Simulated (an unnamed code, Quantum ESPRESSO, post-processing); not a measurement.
Computed results, one entry a study.

```cif
data_bru14
_symmetry_space_group_name_H-M 'P 1'
_symmetry_Int_Tables_number 1
_cell_length_a 7.5000
_cell_length_b 7.5000
_cell_length_c 33.0212
_cell_angle_alpha 90.000
_cell_angle_beta 90.000
_cell_angle_gamma 90.000
_cell_volume 1857.44
loop_
_atom_site_label
_atom_site_type_symbol
_atom_site_fract_x
_atom_site_fract_y
_atom_site_fract_z
_atom_site_occupancy
Ru1 Ru 0.50000 0.50000 0.00000 1
Ru2 Ru 0.50000 0.50000 0.06814 1
Ru3 Ru 0.50000 0.50000 0.13628 1
Ru4 Ru 0.50000 0.50000 0.20441 1
Ru5 Ru 0.50000 0.50000 0.27255 1
Ru6 Ru 0.50000 0.50000 0.34069 1
Ru7 Ru 0.50000 0.50000 0.40883 1
B8 B 0.50000 0.50000 0.46593 1
Ru9 Ru 0.50000 0.50000 0.52303 1
Ru10 Ru 0.50000 0.50000 0.59117 1
Ru11 Ru 0.50000 0.50000 0.65931 1
Ru12 Ru 0.50000 0.50000 0.72745 1
Ru13 Ru 0.50000 0.50000 0.79559 1
Ru14 Ru 0.50000 0.50000 0.86372 1
Ru15 Ru 0.50000 0.50000 0.93186 1
_calc_subject 'Ballistic transmission: Ru chain with one B atom in line'
_calc_method 'plane-wave DFT, PBE, GBRV ultrasoft pseudopotentials (and 3 further levels or steps)'
_calc_program 'Quantum ESPRESSO 7.5, the unnamed code and post-processing'
_calc_settings_of_one_run 'cutoff 34 Ry, smearing, Marzari-Vanderbilt smearing, smearing width 0.01 Ry, SCF threshold 1.00e-7 Ry, gbrv-pbe-1.5 potentials, 1×1×3 k-mesh, mpi ranks 4, pools 1, omp threads 1'
_calc_notes 'The program’s warnings: large negative density. pwcond’s lead, cut out of the junction cell, has fewer channels than the unnamed code’s near -1.7 eV, so its T is in doubt there. The geometry is as built, not relaxed, and the leads are short. The chain ran without spin polarisation; chains of d metals can be magnetic.'
_calc_conductance_from_t_at_the_fermi_level_a_cell '2.92 G₀'
_calc_lead_channels_per_spin '6.00'
_calc_the_same_conductance_by_dft '2.82 G₀'
```

Measured cost of this study's runs, whether or not they are used above (PBE, BRu14, 15 atoms), on shared hosts:

| program | run | k-mesh | cutoff | hardware | wall time |
| --- | --- | --- | --- | --- | --- |
| unnamed code | SCF and transmission | 1×1×4 | 420 eV | 4 threads of Arm Neoverse V2 | 43 s |

Each time is that of one step. Some steps read the files of earlier runs, which need not all be listed here.

[Logs are printed without paths, hosts, clocks, repeated set-up lines and the standing remarks that a program may print on its own settings, such as how far it seeks lower states.]

[Hosts, paths, dates, database ids (printed as entryN), source tags and the programs' standing remarks are cut or masked in the printed files.]

[Maps of the electrostatic potential energy from the unnamed code leave out the sawtooth potential of an applied field or a dipole correction, so their vacuum need not be flat; planar profiles and work functions include it.]
